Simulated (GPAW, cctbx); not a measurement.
# How far are the atoms of Cs6TiSn from free atoms?

Aim: compute the bonding part of the density of Cs6TiSn, find which reflections carry it, and see how it biases an ordinary refinement.

The cell comes from substitution in a known structure type and wasn't matched to any measured phase. All numbers below are calculated.

## 1. Relax the structure

The density hangs on the geometry, so cell and atoms are relaxed first, with the symmetry held. The cutoff is set higher than for the density because stress converges slowly with plane waves.

Settings: GPAW 26.7.0, PBE, 570 eV, 3×3×2 k-points (along the axes of the calculation cell), Fermi–Dirac width 0.1 eV, BFGS to 0.03 eV/Å.

```text
cell
1.0
    -7.464000000    0.000000000    0.000000000
     0.000000000    0.000000000   -7.964000000
     0.000000000   -9.618000000    0.000000000
Cs Sn Ti
6 1 1
Direct
0.500000000 0.305600000 0.000000000
0.000000000 0.670200000 0.500000000
0.500000000 0.837500000 0.732800000
0.000000000 0.156000000 0.270300000
0.000000000 0.156000000 0.729700000
0.500000000 0.837500000 0.267200000
0.000000000 0.672900000 0.000000000
0.500000000 0.340800000 0.500000000
```

```console
$ OMP_NUM_THREADS=1 mpirun -n 4 gpaw python run.py > gpaw.log
```

```text
BFGS:    0      -10.934720        0.424838
BFGS:    1      -10.948447        0.421313
BFGS:    2      -11.231830        0.305724
BFGS:    3      -11.401449        0.170730
...
BFGS:   14      -11.494080        0.049190
BFGS:   15      -11.496443        0.044499
BFGS:   16      -11.498572        0.025363
cell  7.0896 7.5803 9.2576  90.00 90.00 90.00
volume 497.520 A^3, largest force 0.027 eV/A, largest stress 0.05 GPa
```

The cell moved far, while the k-mesh and basis were chosen for the start, so the final shape may be somewhat biased.

After 16 steps the volume has changed by -13.0 % and the energy by -0.564 eV; the largest stress left is 0.05 GPa. It took 15 min on 4 cores of Intel(R) Xeon(R) Platinum 8375C CPU @ 2.90GHz (Ice Lake) (shared host), peak memory 2.3 GiB.

Relaxed structure: Pmm2 (no. 25), a = 7.0896 Å, b = 9.2576 Å, c = 7.5803 Å, α = 90.00°, β = 90.00°, γ = 90.00°.

```
atom  mult.    x       y       z
 Cs1      1  1/2       0  0.6325
 Cs2      1    0     1/2  0.3575
 Cs3      2  1/2  0.2419  0.1903
 Cs4      2    0  0.7647  0.8202
 Sn1      1    0       0  0.3146
 Ti1      1  1/2     1/2  0.6979
```

## 2. The all-electron density

X-rays see the whole electron density, so the PAW density is rebuilt with its core regions. Subtracting spherical free atoms from the same code cancels the cores and leaves the deformation density Δρ, the part due to bonding.

Settings: PBE, 450 eV, 4×3×3 k-points (along the axes of the calculation cell), Fermi–Dirac width 0.1 eV; primitive cell of 8 atoms.

```console
$ OMP_NUM_THREADS=1 mpirun -n 4 gpaw python run.py > gpaw.log
```

```text
|iter:   1|       0s |  -15.757868 | -0.52 |       |
|iter:   2|       3s |  -14.075314 | -1.46 | -1.03 |
|iter:   3|       6s |  -12.011126 | -1.71 | -1.14 |
...
|iter:  15|      37s |  -11.094064c| -7.29 | -4.24c|
|iter:  16|      39s |  -11.094187c| -7.35 | -4.27c|
|iter:  17|      41s |  -11.094173c| -7.52c| -4.76c|
```

```text
grid (70, 80, 96)  electrons 402.000  moved by bonding 1.144 e
deformation density beyond 0.5 A of the nuclei: max 0.204, min -0.074 e/A^3
atom        x       y       z   Voronoi charge  moment
Cs1    0.5000  0.3675  0.0000      0.158       0.00
Cs2    0.0000  0.6424  0.5000      0.160       0.00
Cs3    0.5000  0.8098  0.7581      0.122       0.00
Cs4    0.0000  0.1798  0.2353      0.124       0.00
Cs5    0.0000  0.1798  0.7647      0.124       0.00
Cs6    0.5000  0.8098  0.2419      0.122       0.00
Sn7    0.0000  0.6854  0.0000     -0.580       0.00
Ti8    0.5000  0.3021  0.5000     -0.231       0.00
mean inner potential of superposed free atoms 10.856 V
total magnetic moment 0.000 muB
```

Deformation density in a plane through the shortest contact of the Cs atom at the origin, in 0.01 e/Å³ (clipped at ±99); x from -1.6 to 5.6 Å, y from 2.4 down to -2.4 Å:

```text
  0   0   0   0   0   0   0   0   0  -1  -1  -1  -1  -1  -1   0
  1   0   0   0  -1  -1  -1  -1  -1  -1  -1  -1  -1  -1   0   0
  0   0   0   0  -1  -1  -1  -1  -1  -1  -1   0   0   0   0   0
  0   0   0   0   0  -1  -1  -1  -1  -1   0   0   0   0   0   0
  0   0   0   0   0   0  -1  -1  -1   0   0   0   0   0   0   0
  0   0  -1   .   0   0   0  -1  -1   0   0  -1   .  -1   0   0
  0   0  -1   .   .   0   0  -1  -1   0   0   .   .  -1  -1   0
  0   0  -1   .  -1   0   0  -1  -1   0   0  -1   .  -1  -1   0
 -1   0   0  -1  -1   0   0   0   0   0   0  -1  -1   0   0   0
 -1   0   0   0   0   0   0   0   0   0   0   0   0   0   0   0
 -1  -1   0   0   0   0   0   0   0   0   0   0   0   0   0   0
 -1  -1   0   0   0   0   0   0   0   0   0   0   0   0   0   0
  0   0   0   0   1   1   1   0   0   0   0   1   0   0   0   0
```

Atoms in or within 0.15 Å of the plane: Cs (0.0, 0.0), Cs (4.0, 0.0) Å. Dots mark points within about 0.45 Å of a nucleus; large values next to them are atomic features.

Sn gains most (-0.58 e) and Cs loses most (+0.14 e), in averages over each element's sites, as electronegativity suggests. Along the shortest contact from the Cs atom at the map's origin, Cs–Cs at 4.03 Å, Δρ is -0.01 e/Å³ at the midpoint: little piles up between the atoms. Point values carry grid noise of about 0.01 e/Å³. The run needed 17 iterations, 55 s.

## 3. Structure factors

The Fourier components of Δρ, added to those of the free atoms, give the static X-ray structure factors; the Mott–Bethe relation turns them into the Fourier components V of the potential that fast electrons feel.

```text
static structure factors of the conventional cell: F in electrons, V (Mott-Bethe) in volts
   h  k  l      d  |F| table  |F| free   |F| DFT   change   |V| free  |V| DFT  change %
   0  1  0  9.2576    42.975    42.956    43.134    0.177     0.614    0.474    -22.8
   0  0  1  7.5803    31.419    31.390    31.640    0.250     0.403    0.253    -37.2
   1  0  0  7.0896    27.503    27.465    27.659    0.194     0.248    0.158    -36.2
   0  1  1  5.8650    21.530    21.566    21.096   -0.469     0.326    0.498     52.9
   1  1  0  5.6287    31.557    31.615    31.038   -0.577     0.550    0.718     30.6
   1  0  1  5.1779    48.070    48.133    47.751   -0.382     0.852    0.948     11.3
   0  2  0  4.6288    32.957    32.994    32.697   -0.297     0.508    0.566     11.6
   1  1  1  4.5191    43.621    43.653    43.567   -0.086     0.780    0.801      2.7
   0  2  1  3.9505   165.183   165.263   165.216   -0.047     2.982    2.989      0.2
   1  2  0  3.8758    27.386    27.399    27.414    0.016     0.261    0.259     -0.8
   0  0  2  3.7902   194.996   195.073   195.034   -0.039     3.524    3.529      0.1
   2  0  0  3.5448   349.223   349.319   349.170   -0.149     6.099    6.116      0.3
   0  1  2  3.5076    51.855    51.884    51.963    0.079     0.769    0.759     -1.4
   1  2  1  3.4509   302.621   302.691   302.570   -0.122     5.229    5.242      0.3
```

The largest X-ray change is -0.58 e on 110, 1.8 % of |F|. For electrons V goes as (Z − F)/g², so a change of F counts against Z − F, which is small at low angle and wherever the atoms' terms cancel: |V| of 011 moves by +52.9 % (0.33 to 0.50 V) against -2.2 % in |F|. The tabulated Hartree–Fock atoms differ from the free DFT atoms by up to 0.10 e, so the choice of reference atom matters too.

## 4. Convergence

Cutoff and k-mesh: one is changed at a time, to find what the result needs.

| run | ΔF 110 (e) | ΔF 011 (e) | ΔF 101 (e) | q(Sn) (e) | moved (e) | time |
| --- | --- | --- | --- | --- | --- | --- |
| 450 eV 4×3×3 | -0.577 | -0.469 | -0.382 | -0.580 | 1.144 | 55 s |
| 250 eV 4×3×3 | -0.574 | -0.467 | -0.378 | -0.583 | 1.223 | 22 s |
| 350 eV 4×3×3 | -0.576 | -0.468 | -0.380 | -0.581 | 1.159 | 34 s |
| 750 eV 4×3×3 | -0.577 | -0.470 | -0.382 | -0.580 | 1.148 | 1.8 min |
| 450 eV 1×1×1 | -0.617 | -0.454 | -0.306 | -0.658 | 1.696 | 12 s |
| 450 eV 2×2×2 | -0.578 | -0.476 | -0.358 | -0.589 | 1.155 | 40 s |

Within 0.01 e of the base on all three: 250 eV 4×3×3, 350 eV 4×3×3 and 750 eV 4×3×3; the cheapest takes 0.40 of the base's time. The largest error, 0.076 e, comes with 450 eV 1×1×1. The moved charge is off by up to 48 % among these runs. Times are from shared hosts.

## 5. What a spherical-atom refinement makes of it

Routine crystallography fits spherical atoms. To see the bias, intensities are simulated from tabulated atoms plus the DFT change ΔF, so that bonding alone can misfit (16642 reflections of the full sphere, merged to the counts below, to 0.5 Å, 1.5 % proportional noise plus counting noise, assumed isotropic U as listed, Δρ smeared by the mean U) and refined with cctbx over different ranges.

```csv
range,data,R1,GooF,U Cs1 (true 0.0046),U Cs2 (true 0.0046),U Cs3 (true 0.0046),U Cs4 (true 0.0046),largest shift (Å),"Δρ max, min (e/Å³)"
all data,4559,0.0078,0.93,0.0046,0.0046,0.0046,0.0046,0.0003,"0.36, -0.40"
"low resolution, d > 0.84",1018,0.0062,0.93,0.0046,0.0046,0.0046,0.0045,0.0006,"0.17, -0.20"
"high order, d < 0.75",3140,0.0087,0.92,0.0046,0.0046,0.0046,0.0046,0.0003,"0.31, -0.29"
"occupancies free, d > 0.7",1722,0.0065,0.93,0.0045,0.0046,0.0045,0.0045,0.0004,"0.25, -0.27"
```

With all data GooF is 0.93, so at this noise the bonding hardly shows; the top residual peak, near noise level, lies 1.82 Å from Ti and 3.13 Å from Cs. No U is off by more than 3 s.u. at low resolution. With Cs1 held at 1 and the scale free, the other occupancies refine to Cs2 1.000(0.002), Cs3 1.000(0.001), Cs4 0.999(0.001) and Sn1 1.001(0.002), within three s.u. of full.

## 6. Answer

Bonding moves 1.14 e in the primitive cell of Cs6TiSn and changes the structure factors of the conventional cell in the table above by at most 0.58 e (110, 1.8 %), and among reflections above 2 % of the strongest by up to 2.2 % (011). The shortest bond, Cs–Cs, has Δρ = -0.01 e/Å³ at its midpoint. Within 0.01 e of the base on all three: 250 eV 4×3×3, 350 eV 4×3×3 and 750 eV 4×3×3; the cheapest takes 0.40 of the base's time. The largest error, 0.076 e, comes with 450 eV 1×1×1. The moved charge is off by up to 48 % among these runs. With all data GooF is 0.93, so at this noise the bonding hardly shows. Limits: static density, frozen cores, no spin–orbit coupling.

[Outputs are excerpts: Python notices, other lines and further rows are left out; steps that failed or that the build refused (PBEsol, TPSS) are not shown.]

[Logs are printed without paths, hosts, clocks, repeated set-up lines and the standing remarks that a program may print on its own settings, such as how far it seeks lower states.]
